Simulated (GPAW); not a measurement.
# 2H-WSTe monolayer: dipole along the normal against field, fitted and tested on a withheld row

System: 2H-WSTe monolayer, 1 Te, 1 W and 1 S in the cell. Cell as run: a = 3.362, b = 3.362, c = 19.391 Å, angles 90.0, 90.0, 120.0°, 3 atoms. From the study “Screening of a field by 2H-WSTe monolayer”.

Method: GPAW, PAW setups; layer in a repeated cell with vacuum, relaxation of atoms and in-plane cell; induced dipole against applied field (GPAW 26.7.0). Settings shared by all rows: cutoff 400 eV. The levels nearest the Fermi level on the mesh lie 1.25 eV apart, so the slab is gapped there: the smearing puts the Fermi level inside the gap, and from either face the ionisation energy is the work function plus 0.61 eV. Both are Kohn-Sham levels on the mesh, and semilocal gaps are too small, so the affinity tends to come out too large and the ionisation energy too small. The relaxation of atoms and cell ran in a fully periodic cell without the dipole layer, so the atoms of this polar layer felt a small spurious field. The layer's cell and atoms come from the relaxation; spin-orbit coupling and temperature are left out.

Results; the value marked ? is withheld:

```tsv
field (V/Å)	dipole along the normal (e·Å)
-0.2	-0.1375
-0.1	-0.1067
-0.05	-0.0913
0	-0.0762
0.05	-0.0605
0.1	-0.0451
0.2	-0.0142
0.3	?
```

Q: Choose a law, fit it, and give the withheld dipole along the normal (field = 0.3 V/Å).

**Law.** In a weak field the induced dipole is proportional to the field, so the points should lie on a straight line whose intercept is the permanent dipole. In symbols, p = c0 + c1 F, with dipole along the normal in e·Å.

**Fit.** Least squares on 7 rows: the means are -3.9651e-18 for F and -0.0759286 for the value; the sums about the means are Sxx = 0.105 and Sxy = 0.03236. So c1 = Sxy/Sxx = 0.30819 and c0 = -0.0759286 − c1 × (-3.9651e-18) = -0.075929.

```tsv
field (V/Å)	computed	fit	computed − fit
-0.2	-0.1375	-0.13757	0.00007
-0.1	-0.1067	-0.10675	0.00005
-0.05	-0.0913	-0.09134	0.00004
0	-0.0762	-0.07593	-0.00027
0.05	-0.0605	-0.06052	0.00002
0.1	-0.0451	-0.04511	0.00001
0.2	-0.0142	-0.01429	0.00009
```

The slope, 0.308 e Å²/V, is the response of the cell; times 14.40 eV Å it is a polarisability volume α of 4.44 Å³. Over the cell's area of 9.79 Å², 4πα/A = 5.7 Å, which in a slab model is d (1 − 1/ε).

**Prediction.** At field = 0.3 V/Å the law predicts 0.01653 e·Å. The computed value is 0.0167 e·Å, 0.00017 above the prediction. The row lies beyond the fitted rows, so this is an extrapolation. The miss is 1.5 times the rms residual of the fit, 0.00011.

Wall times in the study that this comes from, which may hold more runs than are used here (GPAW, whole script, PBE, TeWS, 3 atoms, k-mesh 9×9, cutoff 400 eV): 8 runs, 9.7 to 29 s each, on 1 thread of AMD EPYC 9R14 (Zen 4), shared host.

[Logs are printed without paths, hosts, clocks, repeated set-up lines and the standing remarks that a program may print on its own settings, such as how far it seeks lower states.]

[Hosts, paths, dates, database ids (printed as entryN), source tags and the programs' standing remarks are cut or masked in the printed files.]
